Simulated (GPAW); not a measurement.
# Core-hole calculation of the N K edge in rock-salt (TiN)₁₋ₓ(ZrN)ₓ at x = 0.5

Aim: the N K edge in rock-salt (TiN)₁₋ₓ(ZrN)ₓ at x = 0.5, one member of a composition series.

Method: X-ray absorption from dipole matrix elements to empty bands, plane-wave PAW PBE, in GPAW 26.7.0.

Most raw output is cut from this account.

## Step 1: Set-up

The cell holds 16 atoms: 4 Ti, 8 N and 4 Zr. Its edges and angles: a = 6.235 Å, b = 6.235 Å, c = 6.235 Å, α = 60.0°, β = 60.0°, γ = 60.0°. 16-atom rock-salt cell, 4 of 8 Ti sites taken by Zr at random, lattice constants typed for the ends and interpolated (Vegard).

## Step 2: Relaxation

Bond lengths around the absorber set the edge shape, so the atoms are relaxed before any spectrum.

relax.py

```python
import numpy as np
from ase import Atoms
from ase.parallel import parprint, paropen
from gpaw import GPAW, PW, FermiDirac, Mixer, MixerDif, setup_paths
from ase.optimize import BFGS

atoms = Atoms('TiNZrNZrNZrNTiNZrNTiNTiN',
    cell=[[0, 4.409, 4.409],
     [4.409, 0, 4.409],
     [4.409, 4.409, 0]],
    scaled_positions=[[0.998098, 0.997039, 0.997847],
     [0.750044, 0.251233, 0.248761],
     [0.000704, 0.00196, 0.497762],
     [0.749177, 0.247636, 0.75181],
     [0.003348, 0.499164, 0.001012],
     [0.750274, 0.747837, 0.251911],
     [0.998205, 0.500572, 0.500326],
     [0.745899, 0.752643, 0.749862],
     [0.499566, 0.999006, 0.001645],
     [0.251784, 0.253765, 0.253786],
     [0.501755, 0.001291, 0.50122],
     [0.247761, 0.246571, 0.751395],
     [0.500129, 0.499027, 0.999724],
     [0.251971, 0.750486, 0.249572],
     [0.500027, 0.49934, 0.50078],
     [0.251397, 0.746197, 0.749742]],
    pbc=True)
atoms.calc = GPAW(legacy_gpaw=True, mode=PW(500, force_complex_dtype=True), xc='PBE', setups={},
    kpts={'size': (4, 4, 4), 'gamma': True}, occupations=FermiDirac(0.08),
    charge=0, mixer=Mixer(0.1, 5, 50), maxiter=150,
    convergence={'density': 0.0001, 'eigenstates': 1e-6}, txt='relax.txt')
steps = []
opt = BFGS(atoms, logfile='-')
opt.attach(lambda: steps.append([atoms.get_potential_energy(), float(np.linalg.norm(atoms.get_forces(), axis=1).max())]))
done = opt.run(fmax=0.05, steps=30)
out = dict(done=bool(done), steps=steps, frac=atoms.get_scaled_positions().tolist())
import json
with paropen('out.json', 'w') as f:
    json.dump(out, f)
```

On the command line:

```console
$ OMP_NUM_THREADS=1 mpirun -n 4 gpaw python relax.py
```

Run time: 8.1 min. Hardware: 4 MPI ranks of Intel Xeon Platinum 8223CL at 3.00GHz (Skylake/Cascade Lake), shared host; peak memory 0.44 GiB; 32 min of CPU time.

In 6 steps the energy fell by 226 meV (energies extrapolated to zero smearing) and the largest force to 0.044 eV/Å. Atom 10 (N; the text counts from 1, the script from 0) is among those that moved most, by 0.09 Å.

## Step 3: The field without a hole

A plain self-consistent run shows whether there is a gap, which decides the set-up of the core-hole run.

scf.py

```python
import numpy as np
from ase import Atoms
from ase.parallel import parprint, paropen
from gpaw import GPAW, PW, FermiDirac, Mixer, MixerDif, setup_paths
from gpaw.test import gen
setup_paths.insert(0, '.')
gen('N', name='nch1s', xcname='PBE', corehole=(1, 0, 0), write_xml=True)
from gpaw.mpi import world
world.barrier()

atoms = Atoms('TiNZrNZrNZrNTiNZrNTiNTiN',
    cell=[[0, 4.409, 4.409],
     [4.409, 0, 4.409],
     [4.409, 4.409, 0]],
    scaled_positions=[[0.9988225, 0.9989929, 0.9995572],
     [0.7442523, 0.2552847, 0.2445867],
     [0.0003642, 0.999831, 0.5000207],
     [0.7387346, 0.2496181, 0.7615833],
     [0.0001988, 0.4994911, 0.0004953],
     [0.7440721, 0.7552289, 0.244922],
     [0.9996339, 0.499823, 0.5006391],
     [0.7386609, 0.7499854, 0.7618369],
     [0.5007161, 0.9992602, 0.0006282],
     [0.2612133, 0.250008, 0.2391082],
     [0.49998, 0.9999689, 0.5006499],
     [0.2553134, 0.243466, 0.7566906],
     [0.5000278, 0.4995841, 0.000302],
     [0.261155, 0.749564, 0.2392532],
     [0.5007117, 0.4999873, 0.5012053],
     [0.256002, 0.7436088, 0.7558069]],
    pbc=True)
atoms.calc = calc = GPAW(legacy_gpaw=True, mode=PW(500, force_complex_dtype=True), xc='PBE', setups={1: 'nch1s'},
    kpts={'size': (4, 4, 4), 'gamma': True}, occupations=FermiDirac(0.05),
    charge=0, mixer=Mixer(0.1, 5, 50), maxiter=150,
    convergence={'density': 0.0001, 'eigenstates': 1e-6}, txt='scf.txt')
energy = atoms.get_potential_energy() + calc.get_reference_energy()
ef = calc.get_fermi_level()
out = dict(energy=energy, fermi=ef, forces=atoms.get_forces().tolist())
parprint(f'all-electron energy {energy:.4f} eV, Fermi level {ef:.4f} eV')
ev = np.array([[calc.get_eigenvalues(k, s) for k in range(len(calc.get_ibz_k_points()))] for s in range(calc.get_number_of_spins())])
out['homo'], out['lumo'], out['counts'] = ev[ev < ef].max(), ev[ev > ef].min(), sorted(set((ev < ef).sum((0, 2)).tolist()))
out['filled'] = (ev[:, 0] < ef).sum(1).tolist()
import json
with paropen('out.json', 'w') as f:
    json.dump(out, f)
```

On the command line:

```console
$ OMP_NUM_THREADS=1 mpirun -n 4 gpaw python scf.py
```

The job ended after 2.6 min (4 MPI ranks; peak memory 0.43 GiB; 10 min of CPU time).

The mesh shows no gap, so the system is treated as a metal and the core electron is put at the Fermi level (neutral cell).

## Step 4: Reference energy of the cell

The photon energy needs a difference of total energies, so the cell and mesh of the coming hole run are first run without a hole.

Changes to scf.py since step 3:

```diff
@@ -32,3 +32,3 @@
 atoms.calc = calc = GPAW(legacy_gpaw=True, mode=PW(500, force_complex_dtype=True), xc='PBE', setups={1: 'nch1s'},
-    kpts={'size': (4, 4, 4), 'gamma': True}, occupations=FermiDirac(0.05),
+    kpts={'size': (4, 4, 4), 'gamma': True}, occupations=FermiDirac(0.1),
     charge=0, mixer=Mixer(0.1, 5, 50), maxiter=150,
```

Elapsed: 2.5 min, on 4 MPI ranks; peak memory 0.44 GiB; 10 min of CPU time.

Reference energy: -496469.783 eV with the cores included.

## Step 5: Spectrum with XCH, N atom 2

The holes are 6.2 Å apart. In GPAW the data set carries the hole's charge, so charge=0 means a charged cell and charge=-1 a neutral one. The excited electron is kept in the cell, where it fills the lowest empty states and screens the hole. After the field has converged, empty bands are computed with the density fixed and the dipole matrix elements are summed.

The absorber has 1 Ti at 2.15 Å, 2 Zr at 2.20 Å, 2 Ti at 2.21 Å and 1 Zr at 2.26 Å (distorted octahedral).

xas.py

```python
import numpy as np
from ase import Atoms
from ase.parallel import parprint, paropen
from gpaw import GPAW, PW, FermiDirac, Mixer, MixerDif, setup_paths
from gpaw.test import gen
setup_paths.insert(0, '.')
gen('N', name='fch1s', xcname='PBE', corehole=(1, 0, 1), write_xml=True)
from gpaw.mpi import world
world.barrier()

atoms = Atoms('TiNZrNZrNZrNTiNZrNTiNTiN',
    cell=[[0, 4.409, 4.409],
     [4.409, 0, 4.409],
     [4.409, 4.409, 0]],
    scaled_positions=[[0.9988225, 0.9989929, 0.9995572],
     [0.7442523, 0.2552847, 0.2445867],
     [0.0003642, 0.999831, 0.5000207],
     [0.7387346, 0.2496181, 0.7615833],
     [0.0001988, 0.4994911, 0.0004953],
     [0.7440721, 0.7552289, 0.244922],
     [0.9996339, 0.499823, 0.5006391],
     [0.7386609, 0.7499854, 0.7618369],
     [0.5007161, 0.9992602, 0.0006282],
     [0.2612133, 0.250008, 0.2391082],
     [0.49998, 0.9999689, 0.5006499],
     [0.2553134, 0.243466, 0.7566906],
     [0.5000278, 0.4995841, 0.000302],
     [0.261155, 0.749564, 0.2392532],
     [0.5007117, 0.4999873, 0.5012053],
     [0.256002, 0.7436088, 0.7558069]],
    pbc=True)
atoms.calc = calc = GPAW(legacy_gpaw=True, mode=PW(500, force_complex_dtype=True), xc='PBE', setups={1: 'fch1s'},
    kpts={'size': (4, 4, 4), 'gamma': True}, occupations=FermiDirac(0.1),
    charge=-1, mixer=Mixer(0.1, 5, 50), maxiter=150,
    convergence={'density': 0.0001, 'eigenstates': 1e-6}, txt='scf.txt')
energy = atoms.get_potential_energy() + calc.get_reference_energy()
ef = calc.get_fermi_level()
out = dict(energy=energy, fermi=ef, forces=atoms.get_forces().tolist())
parprint(f'all-electron energy {energy:.4f} eV, Fermi level {ef:.4f} eV')
ev = np.array([[calc.get_eigenvalues(k, s) for k in range(len(calc.get_ibz_k_points()))] for s in range(calc.get_number_of_spins())])
out['homo'], out['lumo'], out['counts'] = ev[ev < ef].max(), ev[ev > ef].min(), sorted(set((ev < ef).sum((0, 2)).tolist()))
out['filled'] = (ev[:, 0] < ef).sum(1).tolist()

from ase.units import Ha
from gpaw.xas import dipole_matrix_elements
nb = int(calc.get_number_of_electrons() / 2) + 130
top, nb = nb, nb + 8 + nb // 12
nscf = calc.fixed_density(kpts={'size': (6, 6, 6), 'gamma': True}, nbands=nb,
    convergence={'bands': top, 'eigenstates': 5e-3}, maxiter=60, txt='nscf.txt')
cell = atoms.cell.array
ops = [cell.T @ U.T @ np.linalg.inv(cell.T) for U in nscf.wfs.kd.symmetry.op_scc]
E = np.arange(-6, 30, 0.1)
fwhm = np.interp(E, [4, 25], [0.9, 3.5])
Y, X, zero, highest = 0, 0, 1e9, 1e9
for spin in range(nscf.get_number_of_spins()):
    wfs = nscf.wfs
    mine = wfs.bd.get_slice()  # this rank's bands
    A = dipole_matrix_elements(wfs.setups[1])
    eps = np.zeros((wfs.kd.nibzkpts, nb))
    d = np.zeros((3, A.shape[1], wfs.kd.nibzkpts, nb), complex)
    for kpt in wfs.kpt_u:
        if kpt.s == spin and 1 in kpt.P_ani:
            eps[kpt.k, mine] = kpt.eps_n * Ha
            d[:, :, kpt.k, mine] = (kpt.weight * wfs.nspins / 2) ** 0.5 * np.inner(A, kpt.P_ani[1])
    world.sum(eps)
    world.sum(d)
    T = np.einsum('amkn,bmkn->abkn', d, d.conj()).real
    T = sum(np.einsum('ai,ijkn,bj->abkn', R, T, R) for R in ops) / len(ops)
    empty = eps > ef
    zero, highest = min(zero, eps[empty].min()), min(highest, eps[:, top - 1].min())
    lines = [(eps, T, empty)] if spin == 0 else lines + [(eps, T, empty)]
for eps, T, empty in lines:
    f = np.einsum('aakn->akn', T).reshape(3, -1)
    x = eps.ravel() - zero
    w = np.interp(x, E, fwhm) / 2.35482
    g = np.exp(-0.5 * ((E[:, None] - x) / w) ** 2) / (w * (2 * np.pi) ** 0.5)
    Y = Y + (f * empty.ravel()) @ g.T
    X = X + (f * ~empty.ravel()) @ g.T
out.update(E=E.round(2).tolist(), xas=Y.tolist(), xes=X.tolist(), zero=zero, valid=highest - zero, nk=len(eps), nb=nb)
for i in range(0, len(E), 10):
    parprint(f'{E[i]:7.2f}', *(f'{v:10.3e}' for v in Y[:, i]))
import json
with paropen('out.json', 'w') as f:
    json.dump(out, f)
```

On the command line:

```console
$ OMP_NUM_THREADS=1 mpirun -n 4 gpaw python xas.py
```

Wall time 12 min (4 MPI ranks); peak memory 1.2 GiB; 48 min of CPU time.

The N K spectrum, N atom 2, excited-electron core hole (neutral cell) (energy from the lowest empty level; intensity scaled to a mean of 1 over the first 20 eV):

| E (eV) | isotropic | ε ∥ x | ε ∥ y | ε ∥ z |
| --- | --- | --- | --- | --- |
| -2.0 | 0.00 | 0.00 | 0.00 | 0.00 |
| -1.5 | 0.00 | 0.00 | 0.00 | 0.00 |
| -1.0 | 0.01 | 0.00 | 0.01 | 0.01 |
| -0.5 | 0.14 | 0.10 | 0.13 | 0.18 |
| 0.0 | 0.69 | 0.51 | 0.67 | 0.90 |
| 0.5 | 1.20 | 0.85 | 1.20 | 1.53 |
| 1.0 | 1.33 | 1.24 | 1.33 | 1.43 |
| 1.5 | 1.58 | 2.29 | 1.38 | 1.07 |
| 2.0 | 1.95 | 3.44 | 1.59 | 0.83 |
| 2.5 | 2.19 | 3.72 | 2.11 | 0.74 |
| 3.0 | 1.83 | 2.71 | 2.19 | 0.58 |
| 3.5 | 1.30 | 1.79 | 1.69 | 0.44 |
| 4.0 | 0.98 | 1.45 | 0.95 | 0.56 |
| 4.5 | 0.79 | 0.92 | 0.68 | 0.77 |
| 5.0 | 0.88 | 0.40 | 1.17 | 1.07 |
| 5.5 | 1.10 | 0.38 | 1.57 | 1.35 |
| 6.0 | 1.29 | 0.56 | 1.72 | 1.58 |
| 6.5 | 1.39 | 0.74 | 1.69 | 1.74 |
| 7.0 | 1.37 | 0.85 | 1.28 | 1.97 |
| 7.5 | 1.38 | 0.78 | 0.88 | 2.47 |
| 8.0 | 1.38 | 0.68 | 0.72 | 2.73 |
| 8.5 | 1.27 | 0.78 | 0.79 | 2.25 |
| 9.0 | 1.14 | 1.01 | 0.97 | 1.44 |
| 9.5 | 1.08 | 1.21 | 1.11 | 0.92 |
| 10.0 | 1.05 | 1.30 | 1.13 | 0.73 |
| 10.5 | 1.04 | 1.34 | 1.09 | 0.69 |
| 11.0 | 1.09 | 1.41 | 1.13 | 0.73 |
| 11.5 | 1.22 | 1.49 | 1.28 | 0.88 |
| 12.0 | 1.30 | 1.42 | 1.42 | 1.06 |
| 12.5 | 1.23 | 1.17 | 1.36 | 1.15 |
| 13.0 | 1.02 | 0.89 | 1.10 | 1.06 |
| 13.5 | 0.77 | 0.69 | 0.77 | 0.86 |
| 14.0 | 0.59 | 0.58 | 0.54 | 0.65 |
| 14.5 | 0.48 | 0.54 | 0.43 | 0.48 |
| 15.0 | 0.44 | 0.54 | 0.41 | 0.38 |
| 15.5 | 0.45 | 0.56 | 0.44 | 0.34 |
| 16.0 | 0.46 | 0.57 | 0.47 | 0.34 |
| 16.5 | 0.47 | 0.56 | 0.50 | 0.36 |
| 17.0 | 0.46 | 0.52 | 0.49 | 0.38 |
| 17.5 | 0.43 | 0.46 | 0.46 | 0.38 |
| 18.0 | 0.39 | 0.39 | 0.41 | 0.37 |
| 18.5 | 0.35 | 0.34 | 0.37 | 0.35 |
| 19.0 | 0.33 | 0.32 | 0.33 | 0.34 |
| 19.5 | 0.32 | 0.31 | 0.32 | 0.33 |
| 20.0 | 0.33 | 0.32 | 0.33 | 0.33 |
| 20.5 | 0.34 | 0.34 | 0.35 | 0.33 |
| 21.0 | 0.36 | 0.36 | 0.37 | 0.34 |
| 21.5 | 0.39 | 0.39 | 0.41 | 0.36 |
| 22.0 | 0.43 | 0.43 | 0.47 | 0.40 |
| 22.5 | 0.50 | 0.49 | 0.54 | 0.46 |
| 23.0 | 0.59 | 0.58 | 0.63 | 0.55 |
| 23.5 | 0.69 | 0.69 | 0.74 | 0.66 |
| 24.0 | 0.81 | 0.82 | 0.85 | 0.78 |
| 24.5 | 0.93 | 0.94 | 0.95 | 0.90 |
| 25.0 | 1.04 | 1.06 | 1.03 | 1.02 |
| 25.5 | 1.13 | 1.17 | 1.09 | 1.13 |
| 26.0 | 1.20 | 1.25 | 1.14 | 1.21 |
| 26.5 | 1.26 | 1.30 | 1.18 | 1.29 |
| 27.0 | 1.30 | 1.32 | 1.22 | 1.35 |
| 27.5 | 1.32 | 1.32 | 1.24 | 1.39 |
| 28.0 | 1.32 | 1.30 | 1.25 | 1.41 |
| 28.5 | 1.30 | 1.27 | 1.24 | 1.38 |
| 29.0 | 1.25 | 1.21 | 1.21 | 1.32 |
| 29.5 | 1.17 | 1.14 | 1.15 | 1.23 |

Main maxima below 24 eV (height): 2.5 eV (2.19), 6.6 eV (1.39) and 12.0 eV (1.30). A K edge sees empty p states; the first features are N p mixed into the empty d states of the Ti and Zr neighbours, and the broad ones above probably into the cations' higher empty bands.

The total-energy difference is 405.29 eV. One term is added: -7.82 eV, since the hole is spin-paired here and a spin-polarised one costs that much less in the free atom (computed apart). The photon energy is then 397.47 eV. The functional leaves an error of a few eV in such absolute values.

## Step 6: Cell without a hole, the energy reference

The absorbing element, whose data set is made anew, changes for the next run, so it gets a reference energy of its own.

Changes to scf.py since step 4:

```diff
@@ -6,3 +6,3 @@
 setup_paths.insert(0, '.')
-gen('N', name='nch1s', xcname='PBE', corehole=(1, 0, 0), write_xml=True)
+gen('Ti', name='nch1s', xcname='PBE', corehole=(1, 0, 0), write_xml=True)
 from gpaw.mpi import world
@@ -31,3 +31,3 @@
     pbc=True)
-atoms.calc = calc = GPAW(legacy_gpaw=True, mode=PW(500, force_complex_dtype=True), xc='PBE', setups={1: 'nch1s'},
+atoms.calc = calc = GPAW(legacy_gpaw=True, mode=PW(500, force_complex_dtype=True), xc='PBE', setups={8: 'nch1s'},
     kpts={'size': (4, 4, 4), 'gamma': True}, occupations=FermiDirac(0.1),
```

On the command line:

```console
$ OMP_NUM_THREADS=1 mpirun -n 4 gpaw python scf.py
```

The job ended after 2.5 min (4 MPI ranks; peak memory 0.45 GiB; 10 min of CPU time).

Reference energy: -496469.783 eV with the cores included.

## Step 7: Spectrum with XCH, Ti atom 9

The holes are 6.2 Å apart. The excited electron is kept in the cell, where it fills the lowest empty states and screens the hole. After the field has converged, empty bands are computed with the density fixed and the dipole matrix elements are summed.

The absorber has 6 N at 2.15 Å (octahedral).

Changes to xas.py since step 5:

```diff
@@ -6,3 +6,3 @@
 setup_paths.insert(0, '.')
-gen('N', name='fch1s', xcname='PBE', corehole=(1, 0, 1), write_xml=True)
+gen('Ti', name='fch1s', xcname='PBE', corehole=(1, 0, 1), write_xml=True)
 from gpaw.mpi import world
@@ -31,3 +31,3 @@
     pbc=True)
-atoms.calc = calc = GPAW(legacy_gpaw=True, mode=PW(500, force_complex_dtype=True), xc='PBE', setups={1: 'fch1s'},
+atoms.calc = calc = GPAW(legacy_gpaw=True, mode=PW(500, force_complex_dtype=True), xc='PBE', setups={8: 'fch1s'},
     kpts={'size': (4, 4, 4), 'gamma': True}, occupations=FermiDirac(0.1),
@@ -52,3 +52,3 @@
 E = np.arange(-6, 30, 0.1)
-fwhm = np.interp(E, [4, 25], [0.9, 3.5])
+fwhm = np.interp(E, [4, 25], [0.94, 3.5])
 Y, X, zero, highest = 0, 0, 1e9, 1e9
@@ -57,3 +57,3 @@
     mine = wfs.bd.get_slice()  # this rank's bands
-    A = dipole_matrix_elements(wfs.setups[1])
+    A = dipole_matrix_elements(wfs.setups[8])
     eps = np.zeros((wfs.kd.nibzkpts, nb))
@@ -61,5 +61,5 @@
     for kpt in wfs.kpt_u:
-        if kpt.s == spin and 1 in kpt.P_ani:
+        if kpt.s == spin and 8 in kpt.P_ani:
             eps[kpt.k, mine] = kpt.eps_n * Ha
-            d[:, :, kpt.k, mine] = (kpt.weight * wfs.nspins / 2) ** 0.5 * np.inner(A, kpt.P_ani[1])
+            d[:, :, kpt.k, mine] = (kpt.weight * wfs.nspins / 2) ** 0.5 * np.inner(A, kpt.P_ani[8])
     world.sum(eps)
```

On the command line:

```console
$ OMP_NUM_THREADS=1 mpirun -n 4 gpaw python xas.py
```

Run time: 11 min. Hardware: 4 MPI ranks; peak memory 1.2 GiB.

The Ti K spectrum, Ti atom 9, excited-electron core hole (neutral cell) (energy from the lowest empty level; intensity scaled to a mean of 1 over the first 20 eV):

| E (eV) | isotropic | ε ∥ x | ε ∥ y | ε ∥ z |
| --- | --- | --- | --- | --- |
| -2.0 | 0.00 | 0.00 | 0.00 | 0.00 |
| -1.5 | 0.00 | 0.00 | 0.00 | 0.00 |
| -1.0 | 0.00 | 0.00 | 0.00 | 0.00 |
| -0.5 | 0.00 | 0.00 | 0.00 | 0.00 |
| 0.0 | 0.02 | 0.01 | 0.02 | 0.02 |
| 0.5 | 0.03 | 0.03 | 0.03 | 0.03 |
| 1.0 | 0.05 | 0.04 | 0.04 | 0.06 |
| 1.5 | 0.06 | 0.04 | 0.05 | 0.08 |
| 2.0 | 0.07 | 0.06 | 0.06 | 0.09 |
| 2.5 | 0.09 | 0.08 | 0.09 | 0.10 |
| 3.0 | 0.09 | 0.08 | 0.10 | 0.11 |
| 3.5 | 0.07 | 0.07 | 0.07 | 0.08 |
| 4.0 | 0.07 | 0.08 | 0.07 | 0.06 |
| 4.5 | 0.16 | 0.19 | 0.17 | 0.13 |
| 5.0 | 0.45 | 0.52 | 0.44 | 0.40 |
| 5.5 | 0.86 | 0.87 | 0.84 | 0.86 |
| 6.0 | 1.01 | 0.96 | 1.03 | 1.04 |
| 6.5 | 0.80 | 0.80 | 0.82 | 0.78 |
| 7.0 | 0.53 | 0.56 | 0.51 | 0.51 |
| 7.5 | 0.40 | 0.44 | 0.37 | 0.39 |
| 8.0 | 0.37 | 0.44 | 0.35 | 0.33 |
| 8.5 | 0.40 | 0.52 | 0.38 | 0.30 |
| 9.0 | 0.47 | 0.60 | 0.44 | 0.35 |
| 9.5 | 0.57 | 0.68 | 0.56 | 0.48 |
| 10.0 | 0.72 | 0.74 | 0.73 | 0.70 |
| 10.5 | 0.89 | 0.75 | 0.94 | 0.99 |
| 11.0 | 1.07 | 0.76 | 1.17 | 1.30 |
| 11.5 | 1.30 | 0.89 | 1.43 | 1.59 |
| 12.0 | 1.57 | 1.22 | 1.68 | 1.80 |
| 12.5 | 1.82 | 1.71 | 1.84 | 1.89 |
| 13.0 | 2.00 | 2.21 | 1.90 | 1.89 |
| 13.5 | 2.10 | 2.51 | 1.91 | 1.88 |
| 14.0 | 2.14 | 2.54 | 1.96 | 1.91 |
| 14.5 | 2.15 | 2.39 | 2.07 | 1.99 |
| 15.0 | 2.19 | 2.24 | 2.22 | 2.10 |
| 15.5 | 2.23 | 2.15 | 2.32 | 2.22 |
| 16.0 | 2.22 | 2.09 | 2.29 | 2.27 |
| 16.5 | 2.10 | 1.98 | 2.14 | 2.19 |
| 17.0 | 1.89 | 1.81 | 1.90 | 1.97 |
| 17.5 | 1.64 | 1.62 | 1.64 | 1.67 |
| 18.0 | 1.41 | 1.45 | 1.40 | 1.37 |
| 18.5 | 1.22 | 1.30 | 1.22 | 1.15 |
| 19.0 | 1.11 | 1.19 | 1.10 | 1.03 |
| 19.5 | 1.05 | 1.11 | 1.03 | 1.01 |
| 20.0 | 1.04 | 1.05 | 1.01 | 1.05 |
| 20.5 | 1.04 | 1.01 | 1.00 | 1.10 |
| 21.0 | 1.04 | 0.98 | 1.01 | 1.13 |
| 21.5 | 1.05 | 0.97 | 1.03 | 1.14 |
| 22.0 | 1.06 | 0.99 | 1.05 | 1.13 |
| 22.5 | 1.07 | 1.01 | 1.08 | 1.11 |
| 23.0 | 1.07 | 1.04 | 1.10 | 1.09 |
| 23.5 | 1.08 | 1.06 | 1.10 | 1.07 |
| 24.0 | 1.06 | 1.05 | 1.09 | 1.05 |
| 24.5 | 1.04 | 1.04 | 1.07 | 1.01 |
| 25.0 | 1.01 | 1.01 | 1.05 | 0.98 |
| 25.5 | 0.98 | 0.99 | 1.02 | 0.94 |
| 26.0 | 0.97 | 0.98 | 1.00 | 0.93 |
| 26.5 | 0.98 | 0.99 | 1.00 | 0.94 |
| 27.0 | 1.02 | 1.03 | 1.03 | 1.00 |
| 27.5 | 1.09 | 1.09 | 1.09 | 1.10 |
| 28.0 | 1.20 | 1.18 | 1.19 | 1.23 |
| 28.5 | 1.31 | 1.27 | 1.30 | 1.37 |
| 29.0 | 1.42 | 1.36 | 1.40 | 1.49 |
| 29.5 | 1.49 | 1.42 | 1.47 | 1.57 |

Main maxima below 29 eV (height): 5.9 eV (1.01) and 15.7 eV (2.23). A K edge sees empty p states. The first eV above the zero hold little dipole weight, as the lowest empty bands are of d character; the main edge, of 4p character, rises through 0.6 near 10 eV above the zero.

The total-energy difference is 4984.02 eV. One term is added: -22.82 eV, since the hole is spin-paired here and a spin-polarised one costs that much less in the free atom (computed apart). The photon energy is then 4961.20 eV. The tabulated edge of the element is 4966 eV. The functional leaves an error of a few eV in such absolute values.

## Step 8: Summary of results

* absorber and edge: N K, atom 2 of the ground-state input (counted from 1)
* surroundings: 1 Ti at 2.15 Å, 2 Zr at 2.20 Å, 2 Ti at 2.21 Å and 1 Zr at 2.26 Å (distorted octahedral)
* highest intensity below 16 eV: 2.5 eV above the zero, height 2.19
* photon energy of the zero, with the added terms: 397.5 eV (raw 405.3 eV; uncertain by a few eV)

In words: The N K edge of atom 2, with 1 Ti at 2.15 Å, 2 Zr at 2.20 Å, 2 Ti at 2.21 Å and 1 Zr at 2.26 Å (distorted octahedral), has its highest intensity of the first 16 eV at 2.5 eV above the zero, near 400 eV in photon energy (uncertain by a few eV), 2.2 times the mean level of the first 20 eV (Gaussian full width 0.9 eV up to 4 eV, rising linearly to 3.5 eV at 25 eV). At the N K edge of atom 2 polarisation matters most near 2.4 eV, where the curves differ by 3.0 on this scale. The holes are only 6.2 Å apart, so the shape is probably not converged with cell size; no larger cell was run here.

[Logs are printed without paths, hosts, clocks, repeated set-up lines and the standing remarks that a program may print on its own settings, such as how far it seeks lower states.]

[Hosts, paths, dates, database ids (printed as entryN), source tags and the programs' standing remarks are cut or masked in the printed files.]

[Lists of maxima count a maximum above −3 eV only where it reaches 4 % of the highest in the window and stands out from its surroundings by 2 % of it (1.5 % where it reaches 55 %); shoulders and weaker maxima are passed over, and of the rest the first, up to two pre-edge ones and the few strongest are named.]
